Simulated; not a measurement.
**What do other settings change for twisted fluorographene bilayer, 53.99° (728 atoms)?**

The cell holds 728 atoms: 364 C and 364 F. Cell: a = 24.802 Å, b = 24.802 Å, c = 25.140 Å, α = 90.0°, β = 90.0°, γ = 120.0°. It derives from CF (fluorographene). Fluorographene (a = 2.6 Å) under fluorographene (a = 2.6 Å), bilayer, commensurate cell of 91 unit cells a layer, twist 53.99 deg; facing planes 2.66 Å apart; 16 Å of vacuum; layers as built, displaced by a Gaussian of 0.01 Å. Regions: layer 1, 364 atoms (182 C and 182 F); layer 2, 364 atoms (182 C and 182 F). Vacuum lies along c.

Geometry: as built.

Reference run: Kohn-Sham DFT, PBE+D4, PAW (set soft_2), plane waves, cutoff 420 eV, Γ point, fermi-dirac smearing of 0.025 eV.

```
r.m.s. force component                           : 0.3813 eV/Å
gap (highest filled to lowest empty level) : 3.034 eV
SCF cycles                                       : 10
time                                             : 23 s on 1 × NVIDIA GB200 with 32 threads of Arm Neoverse V2, shared host
```

**Question.** The same geometry is run again with each of these changes. How far do the results move, and how long does each run take?
- functional r2SCAN+D4 (500 eV)
- functional LDA (no dispersion)
- functional HSE06+D4, support functions
- functional PBEsol+D4
- functional PBE0+D4, support functions

Each row is set against the plane-wave reference (Kohn-Sham DFT, PBE+D4, PAW (set soft_2), plane waves; r.m.s. force component 0.381 eV/Å). Times are for 1 × NVIDIA GB200 with 32 threads of Arm Neoverse V2, shared host. The reference's time includes grids, which some other runs skip.

```
                                   run  Δ force, r.m.s. (meV/Å)  share of r.m.s. force (%)  Δ gap (eV)  cycles     time  host memory (GiB)  planned on the GPU (GiB)
                             reference                        -                          -           -      10     23 s                7.8                        70
         functional r2SCAN+D4 (500 eV)                      154                       40.3       0.450      10     32 s                9.6                        93
        functional LDA (no dispersion)                      336                       88.1      -0.191      10     19 s                7.6                        71
functional HSE06+D4, support functions                      383                        100        1.74      18     95 s                 14                        56
                  functional PBEsol+D4                      158                       41.5      -0.139      10     21 s                7.7                        70
 functional PBE0+D4, support functions                      377                       98.8        2.50      20  1.9 min                 14                        57
```

Among the changes of functional, dispersion, potentials or spin set against this reference that can be judged, functional LDA (no dispersion) moves the forces most, by 336 meV/Å r.m.s. (88 %). Left aside, for changing more than the model or being in doubt: functional HSE06+D4, support functions (383 meV/Å) and functional PBE0+D4, support functions (377 meV/Å). The gap changes by +1.74 eV with HSE06 (besides, the parameters of the dispersion term change with the functional, the program derives a nominal cutoff of 631 eV for this run, against the reference's 420 and the basis becomes support functions). 

[Logs are printed without paths, hosts, clocks, repeated set-up lines and the standing remarks that a program may print on its own settings, such as how far it seeks lower states.]

[Hosts, paths, dates, database ids (printed as entryN), source tags and the programs' standing remarks are cut or masked in the printed files.]
